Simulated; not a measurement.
# Si2WN4 (MoSi2N4 type monolayer): band gap by G0W0 on PBEsol, part 2 of 3

Aim: the quasiparticle gap of Si2WN4 (MoSi2N4 type monolayer), starting from PBEsol.

PBEsol, then G0W0 on it, plane waves, PAW. Known limits of the many-body steps: not at the basis limit; coarse mesh for a sheet; no spin-orbit coupling.

So far: The structure; Relaxing the structure.

## Step 3: The PBEsol band structure

Levels along a band path, at the cheap level, show where the edges lie and whether the meshes to come will hold them.

This step: DFT, PBEsol, plane waves, PAW; PAW set soft_1.

The cell differs from the one that the last finished run ended in (c 41.200 → 37.100 Å).

File input.yaml:

```yaml
crystal:
  lattice:
    - [2.8833109625, 0.0, 0.0]
    - [-1.4416554812, 2.4970205405, 0.0]
    - [0.0, 0.0, 37.1]
  atoms:
    - { symbol: W, position: [0.0, 0.0, 0.5] }
    - { symbol: "N", position: [0.3333333333, 0.6666666667, 0.5334937754] }
    - { symbol: "N", position: [0.3333333333, 0.6666666667, 0.4665062246] }
    - { symbol: Si, position: [0.3333333333, 0.6666666667, 0.5802640851] }
    - { symbol: Si, position: [0.3333333333, 0.6666666667, 0.4197359149] }
    - { symbol: "N", position: [0.6666666667, 0.3333333333, 0.5939483431] }
    - { symbol: "N", position: [0.6666666667, 0.3333333333, 0.4060516569] }
  periodic: [true, true, false]
kpoints:
  mp_grid: { grid: [9, 9, 1] }
  band_path:
    path:
      - [0, 0, 0]
      - [0.5, 0, 0]
      - [0.3333333333333, 0.3333333333333, 0]
      - [0, 0, 0]
    npoints: 10
hamiltonian:
  xc: pbesol
  pseudopotentials: { kind: paw, paw: { folder: soft_1 }, xc_functional: pbe }
scf:
  occupations: { method: fermi_dirac, width: 0.02 }
  n_extra_bands: 6
output:
  eigenvalues: true
  forces: true
  stress: true
  write_density: true
  write_potential: true
  elf: true
  volumetric_format: npy
```

Run with:

```sh
$ dft run input.yaml --threads 2 --pin off --max-ram 92160MiB --backend cuda --events-out ev --progress --plain --runs-dir out --devices 1 --max-vram 13GiB
```

Numbers of over 12 decimals in the logs are rounded to 6 here.

Log:

```text
[...]
GPUs: using 1 of 1 available (devices: 1).
[...]
GPU FFT provider: cuFFT
GPU libraries: cuBLAS 13.8.2, cuFFT 12.4.0, cuSOLVER 12.3.4
Crystal: 7 atoms, lattice volume = 267.108 Å³
Basis set: ecut = 420 eV, 5223 PW (Γ), exchange–correlation on 40×40×500 points (8 copies of the dense FFT grid, shifted against one another)
Bands: 27, of which v1, the nominal top of the filled ones, is band 21 counted from 1 (20 counted from 0)
Symmetry: 12 space group operations
[...]
k-points: 12 of 81 (time reversal used)
[...]
GPU buffer pool allocated for 100000 grid points (all kernels)
[...]
SCF iter   1: F=—  HF=-13029.084646 eV  |F-HF|=—  |Δ(HF+E_count)|=         —  Δρ=9.04e-2  dr2=2.38e1  ethr=3.10e-3  ⟨swp⟩=15.5  Hψ=3098  notcnv=0
[...]
SCF iter  10: F=-13022.073616 eV  HF=-13022.073616 eV  |F-HF|=1.00e-8  |Δ(HF+E_count)|=   6.73e-8  Δρ=3.43e-6  dr2=2.71e-8  ethr=2.38e-10  ⟨swp⟩=30.2  Hψ=5075  notcnv=0
SCF 1 converged in 10 iterations: F = -13022.073616 eV  dr2 = 2.71e-8
[...]
NSCF: frozen V_eff on 31 k-points, pencils in batches of 32, up to order 120
[...]
SCF converged after 10 iterations
Free energy (F): -13022.073616 eV
[...]
Internal energy: -13022.073616 eV  (E = F + TS)
E sigma→0 (E₀):  -13022.073616 eV
Fermi energy:    -4.140623 eV
[...]
--- Forces (eV/Å), atoms counted from 1 ---
  atom   1  W      0.00000000     0.00000000     0.00000000
  atom   2  N      0.00000000    -0.00000000     0.01980550
  atom   3  N      0.00000000    -0.00000000    -0.01980550
  atom   4  Si     0.00000000    -0.00000000     0.08381616
  atom   5  Si     0.00000000    -0.00000000    -0.08381616
  atom   6  N      0.00000000     0.00000000     0.03720853
  atom   7  N     -0.00000000     0.00000000    -0.03720853
  max |Σ_I F_I| component: 4.39e-16 eV/Å
--- 2D stress c σ (N/m, compression-positive) ---
        3.303405      -0.000000       0.000000
       -0.000000       3.303405       0.000000
        0.000000       0.000000       0.000000
  P = ½ c Tr σ = 3.3034 N/m
--- Band table (eV; the first three rows and the last of 12) ---
  k-point 0: bands = [... 17 lower, -8.0480, -8.0480, -7.8795, -5.1797, -2.2184, -2.2184, -1.5496 (-1.5496°), -1.5496 (-1.5496°), ... 2 higher]
  k-point 1: bands = [... 17 lower, -8.3331, -8.2931, -7.6906, -5.4739, -2.4255, -2.2156, -1.7120, -1.1843 (-1.1843°), ... 2 higher]
  k-point 2: bands = [... 17 lower, -8.8167, -8.6903, -7.7975, -6.2933, -2.2521, -2.1170, -1.5269, -0.4052, ... 2 higher]
  k-point 11: bands = [... 17 lower, -8.7035, -8.0503, -7.7521, -5.5258, -3.0877, -0.3877, -0.2161, 0.0349, ... 2 higher]
  ° read free of the cell's end (the report's vacuum.weakly_bound_levels)
```

The job ended after 9.7 s (1 × NVIDIA H100 80GB HBM3 (shared by 6 runs) with 2 threads of AMD EPYC 7R13 (Zen 3), shared host; peak memory 0.99 GiB).

This step gave:

* filled bands: 21
* gap: 2.092 eV
* valence top at: Γ
* conduction bottom at: K
* least direct gap: 2.438 eV
* cell height: 37.1 Å
* thickness between outer atoms: 6.971 Å
* ionisation potential (top face): 5.180 eV
* electron affinity (top face): 3.088 eV

The gap is indirect, with the least direct gap 0.35 eV higher.

Electronic bands along the path, in eV, zero at the top of the highest nominally filled band:

```
  point  band 18  band 19  band 20  band 21  band 22  band 23  band 24  band 25
      Γ    -2.87    -2.87    -2.70     0.00     2.96     2.96     3.63     3.63
halfway    -3.63    -3.33    -2.62    -1.29     2.99     3.13     3.61     4.74
      M    -3.12    -2.38    -2.26    -1.33     2.15     2.68     4.17     4.22
halfway    -3.68    -2.81    -2.41    -0.86     3.07     3.54     3.90     4.76
      K    -3.52    -2.87    -2.57    -0.35     2.09     4.79     4.96     5.21
halfway    -3.29    -3.06    -2.67    -1.45     2.98     3.53     3.98     5.07
      Γ    -2.87    -2.87    -2.70     0.00     2.96     2.96     3.63     3.63
```

Electrostatic potential energy in the ca plane at fractional y = 0.667, with atoms of N and Si within 0.2 Å of it. With pseudopotentials it is smooth inside the atoms' cores, unlike the true potential.

Ten even steps from '0' (-44 eV) to '9' (0 eV), each cell a mean:
```
99999999999999878889986424689988878999999999
99999999999999878899986324689988878999999999
99999999999998765788887556788886567899999999
99999999999997411266336777633662115899999999
99999999999986124143002787200341422789999999
99999999999986125143002787200331521689999999
99999999999997400266226777522661004799999999
99999999999998755688887656788886557899999999
```
Columns run along c (16.0 Å, from fractional 0.27 to 0.70 of the cell; values clipped at the 3rd and 97th percentile), rows up along a (2.9 Å). Atoms in or near the plane, at fractional coordinates: N at (0.53, 0.33), N at (0.47, 0.33), Si at (0.58, 0.33), Si at (0.42, 0.33).

ELF in the ca plane at fractional y = 0.667, with atoms of N and Si within 0.2 Å of it. It is the smooth field of the valence electrons, not physical close to the nuclei.

Ten even steps from '0' (0.00) to '9' (0.87), each cell a mean:
```
00000000000000000135788741122135312211368876
00000000000000000135788741112135311211368876
00000000000000000024678742466423236653368864
00000000000000000002455436888841378887335642
00000000000000000001222339953752484499432221
00000000000000000001222349953762484399532221
00000000000000000001355336988841388897334542
00000000000000000013678733577522247753368864
```
Columns run along c (16.0 Å, from fractional 0.20 to 0.63 of the cell), rows up along a (2.9 Å). Atoms in or near the plane, at fractional coordinates: N at (0.53, 0.33), N at (0.47, 0.33), Si at (0.58, 0.33), Si at (0.42, 0.33).

## Step 4: The quasiparticle correction

Now the one-shot GW correction: screening in the RPA, then the self-energy of the levels asked for. This step takes PAW set soft_1 files.

This step: G0W0 on PBEsol, plane waves, PAW; PAW set soft_1.

input.yaml, the sections that differ from step 3:

```yaml
kpoints:
  mp_grid: { grid: [9, 9, 1] }
scf:
  occupations: { method: fixed }
  convergence: { dr2_threshold: 1.0e-10 }
gw:
  n_empty_bands: 317
  ecut_chi: 65.0
  qp_bands: [v2, c2]
  qp_kpoints: band_edges
  screening: { model: contour_deformation }
# crystal, hamiltonian: as in step 3
# output: removed
```

Log:

```text
GPUs: using 1 of 1 available (devices: 1).
[...]
GPU FFT provider: cuFFT
GPU libraries: cuBLAS 13.8.2, cuFFT 12.4.0, cuSOLVER 12.3.4
Crystal: 7 atoms, lattice volume = 267.108 Å³
Basis set: ecut = 420 eV, 5223 PW (Γ)
Bands: 28, of which v1, the nominal top of the filled ones, is band 21 counted from 1 (20 counted from 0)
Symmetry: 12 space group operations
[...]
k-points: 12 of 81 (time reversal used)
[...]
GPU buffer pool allocated for 100000 grid points (all kernels)
[...]
SCF iter   1: F=—  HF=-13029.083981 eV  |F-HF|=—  |Δ(HF+E_count)|=         —  Δρ=9.04e-2  dr2=2.38e1  ethr=3.10e-3  ⟨swp⟩=8.1  Hψ=2329  notcnv=0  defer=54
[...]
SCF iter  13: F=-13022.073600 eV  HF=-13022.073600 eV  |F-HF|=2.91e-11  |Δ(HF+E_count)|=  5.28e-11  Δρ=6.35e-8  dr2=1.05e-11  ethr=1.00e-12  ⟨swp⟩=4.0  Hψ=791  notcnv=0
SCF 1 converged in 13 iterations: F = -13022.073600 eV  dr2 = 1.05e-11
[...]
the band table was solved once the SCF had ended and its energy, with any forces and stress, was formed, with the checks that follow a solve (2456 applications of the Hamiltonian). They found nothing against the state; the energy, forces and stress were not computed again (output.eigenvalues in the input reference)
[...]
NSCF: frozen V_eff on 12 k-points
G₀W₀ screening: q 1/12
[... further progress lines ...]
[...]
SCF converged after 13 iterations
Free energy (F): -13022.073600 eV
[...]
Internal energy: -13022.073600 eV  (E = F + TS)
E sigma→0 (E₀):  -13022.073600 eV
Fermi energy:    -5.179581 eV
[...]
--- Band table (eV; the first three rows and the last of 12) ---
  k-point 0: bands = [... 17 lower, -8.0479, -8.0479, -7.8794, -5.1796, -2.2183, -2.2183, -1.5495 (-1.5495°), -1.5495 (-1.5495°), ... 3 higher]
  k-point 1: bands = [... 17 lower, -8.3330, -8.2930, -7.6906, -5.4739, -2.4254, -2.2155, -1.7118, -1.1842 (-1.1842°), ... 3 higher]
  k-point 2: bands = [... 17 lower, -8.8166, -8.6903, -7.7974, -6.2932, -2.2519, -2.1170, -1.5268, -0.4051 (-0.4051°), ... 3 higher]
  k-point 11: bands = [... 17 lower, -8.7035, -8.0500, -7.7519, -5.5257, -3.0876, -0.3876, -0.2159, 0.0351, ... 3 higher]
  ° read free of the cell's end (the report's vacuum.weakly_bound_levels)
--- G₀W₀: contour deformation, 6 samples at zero and on the imaginary axis and 2 off it, 81 q-points, 317 empty bands' worth ---
  eigenvalues of the whole cell's RPA ε∞ on this k-mesh (on a slab, of 1 + 4πα/V) = 1.2049, 2.9434, 2.9434; static W/v taken at q = 0 is 0.519294
  bands read: the sum over 338 bands ends inside a degenerate multiplet in 1 slot, whose members it reads at an even weight; the widest, k=0: bands 338 to 339 (counted from 1) at 1/2 each
  gw.qp_kpoints: band_edges: 9 of 12 stored k-points solved, in 1 pass; an edge of the gap read off the rows below is read off those points alone
    valence top: of the k-points left out ik 7 came nearest to being solved in a further pass, in band 21 (counted from 1, as in the quasiparticle table): it holds the edge there only if its correction is more favourable than any solved in that band by at least 1.288 eV; those differ by 0.224 eV
    conduction bottom: of the k-points left out ik 6 came nearest to being solved in a further pass, in band 22 (counted from 1, as in the quasiparticle table): it holds the edge there only if its correction is more favourable than any solved in that band by at least 0.919 eV; those differ by 0.140 eV
    ik  band        ε_KS         Σx   Σc(E_QP)       V_xc       Z   E_QP_lin       E_QP  E_QP is
     0    20     -7.8794   -21.2294     3.5256   -17.2640  0.7696    -8.3226    -8.3192  root
     0    21     -5.1796   -20.6258     1.0818   -19.5893  0.7808    -5.1342    -5.1342  root
     0    22     -2.2183   -15.1950    -3.6559   -19.9924  0.7739    -1.0531    -1.0769  root
     0    23     -2.2183   -15.1950    -3.6559   -19.9924  0.7739    -1.0531    -1.0769  root
     1    20     -7.6906   -21.7551     3.5109   -17.9210  0.7696    -8.0153    -8.0137  root
     1    21     -5.4739   -20.7607     1.3108   -19.4679  0.7782    -5.4559    -5.4559  root
     1    22     -2.4254   -14.0834    -3.6648   -18.8333  0.7835    -1.3204    -1.3403  root
     1    23     -2.2155   -15.3141    -3.6987   -20.1474  0.7744    -1.0574    -1.0809  root
     2    20     -7.7974   -21.5037     3.5427   -17.5551  0.7677    -8.2061    -8.2034  root
     2    21     -6.2932   -20.3722     1.5711   -18.7478  0.7728    -6.3465    -6.3465  root
     2    22     -2.2519   -14.1960    -3.7535   -19.0304  0.7822    -1.1501    -1.1709  root
     2    23     -2.1170   -15.6419    -3.8876   -20.6503  0.7750    -0.9728    -0.9962  root
     3    20     -7.6882   -21.3805     3.5507   -17.3430  0.7675    -8.1790    -8.1750  root
     3    21     -6.6763   -20.1029     1.7786   -18.1942  0.7723    -6.8066    -6.8063  root
     3    22     -2.1601    -9.1550    -4.2099   -14.4616  0.8024    -1.0432    -1.0634  root
     3    23     -2.0746   -12.0129    -4.0813   -17.1898  0.7891    -0.9569    -0.9789  root
     4    20     -7.4775   -21.5055     3.5876   -17.4004  0.7681    -7.9995    -7.9949  root
     4    21     -6.5345   -20.0831     1.8018   -18.1359  0.7767    -6.6803    -6.6800  root
     4    22     -2.9198    -8.3737    -4.0760   -13.4764  0.8092    -1.8770    -1.8932  root
     4    23     -2.4074    -8.2999    -4.1802   -13.5861  0.8061    -1.2817    -1.3015  root
     5    20     -7.6886   -21.9368     3.5250   -18.1150  0.7687    -7.9868    -7.9854  root
     5    21     -6.0472   -20.6186     1.5292   -19.0611  0.7742    -6.0754    -6.0754  root
     5    22     -2.3973   -14.5306    -3.6580   -19.2668  0.7822    -1.2992    -1.3190  root
     5    23     -2.0678   -15.3275    -3.8670   -20.3153  0.7747    -0.9230    -0.9470  root
     8    20     -7.4773   -21.6643     3.6191   -17.5344  0.7677    -7.9925    -7.9880  root
     8    21     -6.2392   -20.6275     1.7641   -18.7985  0.7769    -6.3041    -6.3041  root
     8    22     -2.3215    -8.7010    -4.1687   -13.9371  0.8036    -1.2352    -1.2541  root
     8    23     -1.8729    -9.6567    -4.2518   -15.0158  0.7958    -0.7428    -0.7656  root
    10    20     -7.8038   -21.5375     3.6644   -17.2910  0.7646    -8.3919    -8.3860  root
    10    21     -5.9660   -20.7792     1.4796   -19.3119  0.7773    -5.9536    -5.9536  root
    10    22     -2.4315   -16.9374    -3.5506   -21.5362  0.7758    -1.3643    -1.3833  root
    10    23     -0.8906    -9.4050    -4.5095   -15.0720  0.7877     0.2957     0.2669  root
    11    20     -7.7519   -21.1707     3.3946   -17.1715  0.7671    -8.3628    -8.3564  root
    11    21     -5.5257   -20.7381     1.1406   -19.6758  0.7809    -5.4474    -5.4473  root
    11    22     -3.0876   -16.7196    -3.1867   -20.9078  0.7826    -2.0717    -2.0861  root
    11    23     -0.3876   -15.0700    -4.8578   -21.0307  0.7589     0.7516     0.7152  root
```

It took 53 s on 1 × NVIDIA H100 80GB HBM3 (shared by 6 runs) with 2 threads; peak memory 1.7 GiB; 82 s of CPU time.

Numbers from this step:

| Property | Result |
| --- | --- |
| bands summed | 338 |
| plane waves in the screening matrix | 283 |
| q-points in the mesh | 81 |
| G0W0 gap on the mesh | 3.048 eV |
| k of the valence top | 0, 0, 0 |
| k of the conduction bottom | 0.3333, 0.3333, 0 |
| starting gap on the mesh | 2.092 eV |
| Z at the valence top | 0.7808 |
| Z at the conduction bottom | 0.7826 |
| least direct G0W0 gap on the computed points | 3.361 eV |

The gap on the mesh goes from 2.09 eV to 3.05 eV, a correction of +0.96 eV. Between the two edge states, bare exchange in place of the xc potential would open the gap by 5.22 eV, and correlation takes back 4.27 eV.

Limits: finite bands, cutoff and mesh; coarse mesh for a sheet; no spin-orbit coupling. v1 is the top filled band, c1 the lowest empty one. The levels before and after the correction (eV, zero at the valence-band top of each column):

```
           conduction bottom  valence top
Kohn-Sham               2.09         0.00
     G0W0               3.05         0.00
```

```
                        level  occupation  energy (eV)
Kohn-Sham                Γ v2           2       -2.700
Kohn-Sham                Γ v1           2        0.000
Kohn-Sham             Γ c1-c2           0        2.961
Kohn-Sham  (0.333 0.333 0) v2           2       -2.572
Kohn-Sham  (0.333 0.333 0) v1           2       -0.346
Kohn-Sham  (0.333 0.333 0) c1           0        2.092
Kohn-Sham  (0.333 0.333 0) c2           0        4.792
     G0W0                Γ v2           2       -3.185
     G0W0                Γ v1           2        0.000
     G0W0             Γ c1-c2           0        4.057
     G0W0  (0.333 0.333 0) v2           2       -3.222
     G0W0  (0.333 0.333 0) v1           2       -0.313
     G0W0  (0.333 0.333 0) c1           0        3.048
     G0W0  (0.333 0.333 0) c2           0        5.849
```

[end of part 2 of 3]

[Paths, hosts, dates, memory and timing lines, banners, echoed tables and standing remarks are left out of the program output.]

[Logs are printed without paths, hosts, clocks, repeated set-up lines and the standing remarks that a program may print on its own settings, such as how far it seeks lower states.]

[Runs of the session that timed out or met a known fault of the program may be left out.]

[Cells called generated may have been cut or substituted from an entry of the Crystallography Open Database or the Materials Project.]

[Hosts, paths, dates, database ids (printed as entryN), source tags and the programs' standing remarks are cut or masked in the printed files.]
